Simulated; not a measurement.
## Lattice dynamics of KCl(001) slab, 2 layers

Aim: the vibrations of KCl(001) slab, 2 layers, their spectra, and whether the structure is stable.

Program: an electronic-structure code. Level of theory: DFT PBE, scalar-relativistic, plane waves, PAW. Results are calculated unless marked as measured.

### 1. The starting structure

The cell holds 4 atoms: 2 Cl and 2 K. Cell: a = 4.448 Å, b = 4.448 Å, c = 16.145 Å, α = 90.0°, β = 90.0°, γ = 90.0°. Vacuum lies along c.

### 2. Relaxation

Harmonic phonons are second derivatives at a point where the forces vanish, and they are wanted at zero stress, so atoms and cell are relaxed first.

The program solves this slab on a cell height of its own, 30.1 Å, in place of the one typed.

Contents of input.yaml:

```yaml
crystal:
  lattice:
    - [3.145, 3.145, 0.0]
    - [-3.145, 3.145, 0.0]
    - [0.0, 0.0, 16.145]
  atoms:
    - { symbol: Cl, position: [0.5, 0.5, 0.402601] }
    - { symbol: Cl, position: [0.0, 0.0, 0.597399] }
    - { symbol: K, position: [0.0, 0.0, 0.402601] }
    - { symbol: K, position: [0.5, 0.5, 0.597399] }
  periodic: [true, true, false]
kpoints:
  mp_grid: { grid: [4, 4, 1] }
hamiltonian:
  xc: pbe
scf:
  occupations: { method: gaussian, width: 0.02 }
output:
  forces: true
  stress: true
  eigenvalues: true
relax:
  adjacent_minimum: "off"
  f_tol: 0.005
  max_steps: 80
  cell: { stress_2d_tol: 0.02 }
```

The run is started by

```
$ dft run input.yaml --threads 8 --pin off --max-ram 14336MiB --backend cpu --events-out ev --progress --plain --runs-dir out
```

Numbers of over 12 decimals in the logs are rounded to 6 here.

What it wrote:

```text
Warning: crystal.periodic: the lattice vector that does not repeat stood 0.000° off the slab's normal, 16.145 Å along it as the deck builds it. The run solves the slab on a vector along the normal, 30.090 Å long, with every atom where it was (on the deck's vector they left 13.00 Å outside them, and the widest stretch free of ions among them is 3.15 Å). A fractional position that the run reports is one of the run's ce [...]
crystal.periodic: the lattice vector that does not repeat stood 0.000° off the slab's normal, 16.145 Å along it as the deck builds it. The run solves the slab on a vector along the normal, 30.090 Å long, with every atom where it was (on the deck's vector they left 13.00 Å outside them, and the widest stretch free of ions among them is 3.15 Å). A fractional position that the run reports is one of the run's cell, which [...]
Engine: dft, x86_64-unknown-linux-gnu
Pseudopotentials: kind: paw
Pseudopotential: Cl, paw, valence charge 7, recommended cutoff 420 eV (normal), Cl.paw
Pseudopotential: K, paw, valence charge 9, recommended cutoff 420 eV (normal), K.paw
Functional definition: PBE
  parameter kappa = 0.804
  parameter beta = 0.066725
  exchange = pbe_x(kappa = kappa, mu = beta*pi^2/3)
  correlation = pbe_c(beta = beta)
Crystal: 4 atoms, lattice volume = 595.242 Å³
Basis set: ecut = 420 eV, 11733 PW (Γ), exchange–correlation on 60×60×432 points (8 copies of the dense FFT grid, shifted against one another)
Bands: 20, of which v1, the nominal top of the filled ones, is band 16 counted from 1 (15 counted from 0)
Symmetry: 16 space group operations
Space group: P4/nmm (ITA 129), of the structure as read, at distance tolerance 8.4e-5 Å
k-points: 6 of 16
Non-local potential: Cl, projectors of the file, l = 0: 2, l = 1: 2, l = 2: 2
Non-local potential: K, projectors of the file, l = 0: 3, l = 1: 2, l = 2: 2
PAW form: soft (Blöchl's): semilocal exchange-correlation on the pseudo side does not see the compensation charge
PAW one-centre angular grid: Cl, 110 points (default); XC on 64 Gauss nodes
PAW one-centre angular grid: K, 110 points (default); XC on 64 Gauss nodes
Initial density: superposition of atomic densities (neutral atoms: chi_scale 0, normalization atom), corrected by the library's trained network
Initial wavefunctions: pseudopotential atomic-orbital guess
Functional: x = pbe(κ = 0.804, μ = 0.219515), c = pbe(β = 0.066725)
SCF iter   1: F=—  HF=-5242.161751 eV  |F-HF|=—  |Δ(HF+E_count)|=         —  Δρ=3.04e-4  dr2=1.09e-3  ethr=1.77e-3  ⟨swp⟩=10.5  Hψ=857  notcnv=0
preconditioner: auto → Resta (q_TF=auto, 1.676 Å⁻¹)  ε∞=1.4  [insulator: Δε(μ)=4.865 eV  Ē_g=13.339 eV  σ=0.020 eV  W_gap=1.00  n_scr=52 (ndim 8)  ℏωp=8.1 eV  f_vac=0.764  D(μ)=0.00/eV (n_scr^D=0)  ε∞_Penn≈1.4  vacuum switching on, ρ_ref=1.3e-2 e/Å³]
SCF iter   2: F=—  HF=-5242.162808 eV  |F-HF|=—  |Δ(HF+E_count)|=   1.06e-3  Δρ=1.26e-4  dr2=1.01e-4  ethr=3.42e-6  ⟨swp⟩=3.7  Hψ=355  notcnv=0
SCF iter   3: F=—  HF=-5242.162962 eV  |F-HF|=—  |Δ(HF+E_count)|=   1.53e-4  Δρ=5.49e-5  dr2=1.67e-5  ethr=3.16e-7  ⟨swp⟩=3.5  Hψ=253  notcnv=0
SCF iter   4: F=—  HF=-5242.162989 eV  |F-HF|=—  |Δ(HF+E_count)|=   2.72e-5  Δρ=1.66e-5  dr2=1.41e-6  ethr=5.21e-8  ⟨swp⟩=2.0  Hψ=212  notcnv=0
iter 5 did not close the SCF: its close was put off for the readings that it lacked (scf_convergence_deferred on its scf_iter line)
SCF iter   5: F=-5242.162998 eV  HF=-5242.162998 eV  |F-HF|=5.87e-8  |Δ(HF+E_count)|=   9.35e-6  Δρ=2.26e-6  dr2=1.65e-8  ethr=4.41e-9  ⟨swp⟩=2.8  Hψ=238  notcnv=0
iter 6 did not close the SCF: its close was put off until two iterations running show no level that it waits for move by more than its bar (scf_convergence_deferred on its scf_iter line)
SCF iter   6: F=-5242.162998 eV  HF=-5242.162998 eV  |F-HF|=1.35e-8  |Δ(HF+E_count)|=   4.55e-8  Δρ=5.14e-7  dr2=1.09e-9  ethr=5.16e-11  ⟨swp⟩=7.2  Hψ=643  notcnv=0
SCF iter   7: F=-5242.162998 eV  HF=-5242.162998 eV  |F-HF|=4.33e-10  |Δ(HF+E_count)|=   1.34e-8  Δρ=7.67e-8  dr2=2.74e-11  ethr=3.41e-12  ⟨swp⟩=2.5  Hψ=405  notcnv=0
SCF 1 converged in 7 iterations: F = -5242.162998 eV  dr2 = 2.74e-11
  greatest PAW one-centre occupation: 0.987 electrons in one spin orbital (limit 2), on the K atom at site 3 (counted from 0), in its partial waves of l = 0
relax step   1: F+E_penalty+E_count = -5242.16299838 eV  Δ(F+E_penalty+E_count) = +0.000e0 eV  max|allowed force component| = 6.012e-2 eV/Å  Δτ_max = 0.0000 Å  P = -0.164 N/m  Ω = 595.242 Å³  fix = [c, alpha, beta]  reactions: c +0.000 N/m  (7 SCF iters, dr2 threshold 1.00e-7 eV, accepted)
Crystal: 4 atoms, lattice volume = 593.370 Å³
Basis set: ecut = 420 eV, 11693 PW (Γ), exchange–correlation on 60×60×432 points (8 copies of the dense FFT grid, shifted against one another)
Initial density: handed on by an earlier stage of this run
Initial wavefunctions: those handed on with the density
iter 1 solved again at ethr=2.18e-5 eV; its pass at ethr=3.10e-3 eV (dr2=6.98e-3 eV) is discarded
SCF iter   1: F=—  HF=-5242.167623 eV  |F-HF|=—  |Δ(HF+E_count)|=         —  Δρ=4.31e-4  dr2=6.63e-3  ethr=2.18e-5  ⟨swp⟩=3.0  Hψ=746  notcnv=0
preconditioner: auto → Resta (q_TF=auto, 1.677 Å⁻¹)  ε∞=1.4  [insulator: Δε(μ)=4.990 eV  Ē_g=13.480 eV  σ=0.020 eV  W_gap=1.00  n_scr=52 (ndim 8)  ℏωp=8.1 eV  f_vac=0.765  D(μ)=0.00/eV (n_scr^D=0)  ε∞_Penn≈1.4  vacuum switching on, ρ_ref=1.3e-2 e/Å³]
SCF iter   2: F=—  HF=-5242.166273 eV  |F-HF|=—  |Δ(HF+E_count)|=   1.35e-3  Δρ=2.97e-4  dr2=5.22e-4  ethr=2.07e-5  ⟨swp⟩=3.7  Hψ=232  notcnv=0
SCF iter   3: F=—  HF=-5242.166324 eV  |F-HF|=—  |Δ(HF+E_count)|=   5.12e-5  Δρ=9.12e-5  dr2=9.53e-5  ethr=1.63e-6  ⟨swp⟩=3.8  Hψ=258  notcnv=0
SCF iter   4: F=—  HF=-5242.166382 eV  |F-HF|=—  |Δ(HF+E_count)|=   5.84e-5  Δρ=1.95e-5  dr2=1.38e-6  ethr=2.98e-7  ⟨swp⟩=3.3  Hψ=232  notcnv=0
iter 5 did not close the SCF: its close was put off until two iterations running show no level that it waits for move by more than its bar (scf_convergence_deferred on its scf_iter line)
SCF iter   5: F=-5242.166384 eV  HF=-5242.166384 eV  |F-HF|=4.23e-9  |Δ(HF+E_count)|=   1.39e-6  Δρ=2.56e-6  dr2=3.29e-8  ethr=7.06e-10  ⟨swp⟩=12.5  Hψ=709  notcnv=0
iter 6 did not close the SCF: its close was put off until two iterations running show no level that it waits for move by more than its bar (scf_convergence_deferred on its scf_iter line)
SCF iter   6: F=-5242.166384 eV  HF=-5242.166384 eV  |F-HF|=1.09e-10  |Δ(HF+E_count)|=   8.05e-9  Δρ=6.39e-7  dr2=2.81e-9  ethr=1.03e-10  ⟨swp⟩=2.5  Hψ=412  notcnv=0
SCF iter   7: F=-5242.166384 eV  HF=-5242.166384 eV  |F-HF|=3.28e-10  |Δ(HF+E_count)|=  6.68e-10  Δρ=1.96e-7  dr2=1.43e-10  ethr=8.80e-12  ⟨swp⟩=1.0  Hψ=348  notcnv=0
SCF 2 converged in 7 iterations: F = -5242.166384 eV  dr2 = 1.43e-10
relax step   2: F+E_penalty+E_count = -5242.16638361 eV  Δ(F+E_penalty+E_count) = -3.385e-3 eV  max|allowed force component| = 2.069e-2 eV/Å  Δτ_max = 0.0420 Å  P = -0.113 N/m  Ω = 593.370 Å³  energy of the carried Pulay correction = +3.196e-6 eV  fix = [c, alpha, beta]  reactions: c +0.000 N/m  (7 SCF iters, dr2 threshold 2.26e-7 eV, accepted)
Crystal: 4 atoms, lattice volume = 591.961 Å³
iter 1 solved again at ethr=2.54e-7 eV; its pass at ethr=3.10e-3 eV (dr2=8.14e-5 eV) is discarded
SCF iter   1: F=—  HF=-5242.166915 eV  |F-HF|=—  |Δ(HF+E_count)|=         —  Δρ=6.15e-5  dr2=7.59e-5  ethr=2.54e-7  ⟨swp⟩=3.7  Hψ=846  notcnv=0
preconditioner: auto → Resta (q_TF=auto, 1.678 Å⁻¹)  ε∞=1.4  [insulator: Δε(μ)=4.953 eV  Ē_g=13.462 eV  σ=0.020 eV  W_gap=1.00  n_scr=52 (ndim 8)  ℏωp=8.1 eV  f_vac=0.762  D(μ)=0.00/eV (n_scr^D=0)  ε∞_Penn≈1.4  vacuum switching on, ρ_ref=1.3e-2 e/Å³]
SCF iter   2: F=—  HF=-5242.166896 eV  |F-HF|=—  |Δ(HF+E_count)|=   1.86e-5  Δρ=3.34e-5  dr2=1.56e-5  ethr=2.37e-7  ⟨swp⟩=2.5  Hψ=169  notcnv=0
SCF iter   3: F=—  HF=-5242.166945 eV  |F-HF|=—  |Δ(HF+E_count)|=   4.86e-5  Δρ=1.11e-5  dr2=1.09e-6  ethr=4.88e-8  ⟨swp⟩=2.0  Hψ=200  notcnv=0
SCF iter   4: F=—  HF=-5242.166945 eV  |F-HF|=—  |Δ(HF+E_count)|=   2.26e-8  Δρ=2.85e-6  dr2=6.43e-8  ethr=3.42e-9  ⟨swp⟩=2.7  Hψ=214  notcnv=0
SCF iter   5: F=-5242.166945 eV  HF=-5242.166945 eV  |F-HF|=6.39e-9  |Δ(HF+E_count)|=   8.09e-9  Δρ=9.73e-7  dr2=9.15e-9  ethr=8.36e-11  ⟨swp⟩=9.7  Hψ=632  notcnv=0
SCF 3 converged in 5 iterations: F = -5242.166945 eV  dr2 = 9.15e-9
relax step   3: F+E_penalty+E_count = -5242.16694466 eV  Δ(F+E_penalty+E_count) = -5.610e-4 eV  max|allowed force component| = 5.386e-3 eV/Å  Δτ_max = 0.0104 Å  P = -0.078 N/m  Ω = 591.961 Å³  energy of the carried Pulay correction = +5.606e-6 eV  fix = [c, alpha, beta]  reactions: c +0.000 N/m  (5 SCF iters, dr2 threshold 2.68e-8 eV, accepted)
[...]
relax step   4: F+E_penalty+E_count = -5242.16720232 eV  Δ(F+E_penalty+E_count) = -2.577e-4 eV  max|allowed force component| = 1.411e-4 eV/Å  Δτ_max = 0.0047 Å  P = -0.015 N/m  Ω = 589.623 Å³  energy of the carried Pulay correction = +9.620e-6 eV  fix = [c, alpha, beta]  reactions: c +0.000 N/m  (5 SCF iters, dr2 threshold 8.91e-9 eV, accepted)
Initial wavefunctions: pseudopotential atomic-orbital guess (no wavefunctions were taken with the density)
iter 1 solved again at ethr=1.30e-7 eV; its pass at ethr=3.10e-3 eV (dr2=4.16e-5 eV) is discarded
SCF iter   1: F=—  HF=-5242.167185 eV  |F-HF|=—  |Δ(HF+E_count)|=         —  Δρ=1.98e-6  dr2=1.04e-8  ethr=1.30e-7  ⟨swp⟩=5.7  Hψ=1301  notcnv=0
eigensolver tolerance schedule: the retry pair's looser diagonalisation over-reported the residual by 4004.18 of it (diagonalisation noise at 0.20 of the residual, at the tolerance the schedule requests for it); recorded, not acted on — ethr = c·dr2/N_el stays at c = 1.0e-1
preconditioner: auto → Resta (q_TF=auto, 1.679 Å⁻¹)  ε∞=1.4  [insulator: Δε(μ)=4.957 eV  Ē_g=13.468 eV  σ=0.020 eV  W_gap=1.00  n_scr=52 (ndim 8)  ℏωp=8.1 eV  f_vac=0.763  D(μ)=0.00/eV (n_scr^D=0)  ε∞_Penn≈1.4  vacuum switching on, ρ_ref=1.3e-2 e/Å³]
SCF iter   2: F=—  HF=-5242.167194 eV  |F-HF|=—  |Δ(HF+E_count)|=   8.51e-6  Δρ=1.06e-6  dr2=3.07e-9  ethr=3.24e-11  ⟨swp⟩=5.0  Hψ=421  notcnv=0
SCF iter   3: F=—  HF=-5242.167194 eV  |F-HF|=—  |Δ(HF+E_count)|=   1.93e-9  Δρ=6.55e-7  dr2=7.50e-10  ethr=9.58e-12  ⟨swp⟩=2.0  Hψ=156  notcnv=0
SCF iter   4: F=—  HF=-5242.167194 eV  |F-HF|=—  |Δ(HF+E_count)|=   1.91e-9  Δρ=1.11e-7  dr2=4.83e-11  ethr=2.34e-12  ⟨swp⟩=2.0  Hψ=201  notcnv=0
SCF iter   5: F=-5242.167194 eV  HF=-5242.167194 eV  |F-HF|=3.00e-11  |Δ(HF+E_count)|=  1.21e-10  Δρ=2.13e-8  dr2=2.25e-12  ethr=1.00e-12  ⟨swp⟩=8.5  Hψ=815  notcnv=0
SCF 5 converged in 5 iterations: F = -5242.167194 eV  dr2 = 2.25e-12
relax step   5: F+E_penalty+E_count = -5242.16719399 eV  Δ(F+E_penalty+E_count) = +8.329e-6 eV  max|allowed force component| = 1.448e-4 eV/Å  Δτ_max = 0.0000 Å  P = -0.015 N/m  Ω = 589.623 Å³  fix = [c, alpha, beta]  reactions: c +0.000 N/m  stress off target by 1.46e-2 N/m on what of the cell is left free  SCF on the basis re-selected at this cell (its energy is not comparable with the rows above)  (5 SCF iters)
basis re-selected at this cell: Δ(F+E_penalty+E_count) = +8.329e-6 eV, ΔP = -0.000 N/m vs the last step (what re-selecting the basis moved, of the pressure what is left beyond the Pulay correction that the steps carried, after the strain that the cell walked since its last selection, with what the two solves' SCF thresholds leave and, on support functions, any second-order correction that the steps lacked; it is no m [...]
SCF converged after 5 iterations
Free energy (F): -5242.167194 eV
Harris-Foulkes:  -5242.167194 eV  (|F-HF|=3.00e-11)
Internal energy: -5242.167194 eV  (E = F + TS)
E sigma→0 (E₀):  -5242.167194 eV
Fermi energy:    -3.758700 eV
--- Per-component energies (eV) ---
  E_band       = -492.954474
  E_kinetic    = 831.384418
  E_local      = -28273.487524  (includes V_loc(G=0)·N_el)
  E_nonlocal   = 82.029023
  E_hartree    = 13747.064713
  E_xc         = -485.979532
  E_vxc        = -575.544191  (∫ρ·V_xc dr)
  E_paw        = -2882.290949  (= ΣΔE_a)
  E_vpaw       = -51.465720  (= ΣTr[D̂ρ^β])
  E_aug_tail   = 0.000172  (compensation charges beyond the density's cutoff)
  E_ewald      = 11739.112485
  E_smearing   = -0.000000  (= −TS)
  E_closure    = 0.000000  (closes the sum)
  Σ components = -5242.167194   (vs F -5242.167194, Δ=0.00e0)
--- Forces (eV/Å), atoms counted from 1 ---
  atom   1  Cl     0.00000000     0.00000000     0.00014477
  atom   2  Cl     0.00000000     0.00000000    -0.00014477
  atom   3  K     -0.00000000    -0.00000000    -0.00013371
  atom   4  K     -0.00000000     0.00000000     0.00013371
  max |Σ_I F_I| component: 8.08e-28 eV/Å
--- 2D stress c σ (N/m, compression-positive) ---
       -0.014599       0.000000       0.000000
        0.000000      -0.014599       0.000000
        0.000000       0.000000       0.000000
  P = ½ c Tr σ = -0.0146 N/m
--- Band table (eV; the first three rows and the last of 6) ---
  k-point 0: bands = [... 12 lower, -6.3358, -6.3358, -6.2373, -6.2373, -1.2802 (-1.2802°), -0.7093 (-0.7101°), 0.1739, 0.4750]
  k-point 1: bands = [... 12 lower, -6.5212, -6.4271, -6.3734, -6.3608, -0.6130 (-0.6131°), -0.2530 (-0.2537°), 0.7220, 0.9586]
  k-point 2: bands = [... 12 lower, -6.4972, -6.4972, -6.4601, -6.4601, 0.7411, 0.7411, 1.0077, 1.0077]
  k-point 5: bands = [... 12 lower, -6.5423, -6.5423, -6.4042, -6.4042, 0.7310, 0.7310, 1.8144, 1.8144]
  ° read free of the cell's end (the report's vacuum.weakly_bound_levels)
--- Relaxed structure (4 steps of the walk, 4 accepted, 1 SCFs on fresh bases) ---
  F+E_penalty+E_count = -5242.16719399 eV   max|allowed force component| = 1.448e-4 eV/Å   (the final SCF, on the basis selected at the relaxed cell)
  cell:  # Å, volume = 589.6228 Å³
    - [3.130119, 3.130119, 0.0]
    - [-3.130119, 3.130119, 0.0]
    - [0.0, 0.0, 30.090027]
  atoms:
    - { symbol: Cl, position: [0.500000, 0.500000, 0.214636] }
    - { symbol: Cl, position: [0, 0, 0.321920] }
    - { symbol: K, position: [0, 0, 0.216645] }
    - { symbol: K, position: [0.500000, 0.500000, 0.319912] }
```

Wall time 2.6 s (8 threads of AMD EPYC 9R45 (Zen 5), shared host); peak memory 0.9 GiB; 15 s of CPU time.

The steps of the relaxation:

| step | energy less that of the first step (eV) | largest force component (eV/Å) | volume (Å³) |
| --- | --- | --- | --- |
| 1 | 0.0000 | 0.0601 | 595.24 |
| 2 | -0.0034 | 0.0207 | 593.37 |
| 3 | -0.0039 | 0.0054 | 591.96 |
| 4 | -0.0042 | 0.0001 | 589.62 |
| 5* | -0.0042 | 0.0001 | 589.62 |

Relaxation steps marked * repeat the geometry before them on a plane-wave basis chosen anew for their cell, so energy and pressure can jump there.

Forces are held to the 16 operations that the run works with; a distortion that breaks them can't arise in this run.

| cell as run | before | after | change |
| --- | --- | --- | --- |
| a (Å) | 4.448 | 4.427 | -0.5 % |
| b (Å) | 4.448 | 4.427 | -0.5 % |

The atoms that moved most (Å, along periodic axes as changes of fractional coordinates times the final cell, across vacuum about the mean position):

| atom | dx | dy | dz | length |
| --- | --- | --- | --- | --- |
| Cl1 | 0.000 | 0.000 | -0.042 | 0.042 |
| Cl2 | 0.000 | 0.000 | 0.042 | 0.042 |
| K3 | 0.000 | 0.000 | 0.019 | 0.019 |
| K4 | 0.000 | 0.000 | -0.019 | 0.019 |

A gap read on the k-mesh alone can miss the band edges.

Numbers from this step:

```
gap on the k-mesh  : 4.957 eV
direct gap on mesh : 4.957 eV
area per atom      : 4.899 Å²
```

The relaxation ends with a largest force component of 1.5e-4 eV/Å.

### 3. Relaxing to small forces for the phonons

Phonons need a cell at rest on their own settings, so the relaxation is repeated with tight tolerances on forces and stress, using the mesh and the filling of the phonon run that follows.

Contents of input.yaml:

```yaml
crystal:
  lattice:
    - [3.1301188601, 3.1301188601, 0.0]
    - [-3.1301188601, 3.1301188601, 0.0]
    - [0.0, 0.0, 30.09002742]
  atoms:
    - { symbol: Cl, position: [0.5, 0.5, 0.2146362417] }
    - { symbol: Cl, position: [0.0, 0.0, 0.321920265] }
    - { symbol: K, position: [0.0, 0.0, 0.2166446304] }
    - { symbol: K, position: [0.5, 0.5, 0.3199118764] }
  periodic: [true, true, false]
kpoints:
  mp_grid: { grid: [4, 4, 1] }
hamiltonian:
  xc: pbe
scf:
  occupations: { method: fixed }
output:
  forces: true
  stress: true
  eigenvalues: true
relax:
  adjacent_minimum: "off"
  f_tol: 0.001
  max_steps: 60
  cell: { stress_2d_tol: 0.002 }
```

What it wrote:

```text
[...]
Crystal: 4 atoms, lattice volume = 589.623 Å³
Basis set: ecut = 420 eV, 11637 PW (Γ), exchange–correlation on 60×60×432 points (8 copies of the dense FFT grid, shifted against one another)
Bands: 20, of which v1, the nominal top of the filled ones, is band 16 counted from 1 (15 counted from 0)
Symmetry: 16 space group operations
[...]
k-points: 6 of 16
[...]
--- Relaxed structure (4 steps of the walk, 4 accepted, 1 SCFs on fresh bases) ---
[...]
cell:  # Å, volume = 589.1024 Å³
    - [3.128737, 3.128737, 0.0]
    - [-3.128737, 3.128737, 0.0]
    - [0.0, 0.0, 30.09002742]
  atoms:
    - { symbol: Cl, position: [0.500000, 0.500000, 0.214627] }
    - { symbol: Cl, position: [0, 0, 0.321930] }
    - { symbol: K, position: [0, 0, 0.216636] }
    - { symbol: K, position: [0.500000, 0.500000, 0.319920] }
[key lines of the parts left out:]
SCF converged after 10 iterations
Free energy (F): -5242.167201 eV
Fermi energy:    -6.237652 eV
P = ½ c Tr σ = 0.0007 N/m
```

Wall time 2.6 s (8 threads); peak memory 0.9 GiB.

Little changed from the start: no atom moved by 0.005 Å and no cell edge by 0.1 %.

Numbers from this step:

| Property | Result |
| --- | --- |
| gap on the k-mesh | 4.959 eV |
| direct gap on mesh | 4.959 eV |
| area per atom | 4.894 Å² |

The largest force component left is 0.20 meV/Å, within the tolerances set.

[end of part 1 of 2]

[Logs are printed without paths, hosts, clocks, repeated set-up lines and the standing remarks that a program may print on its own settings, such as how far it seeks lower states.]

[Hosts, paths, dates, database ids (printed as entryN), source tags and the programs' standing remarks are cut or masked in the printed files.]
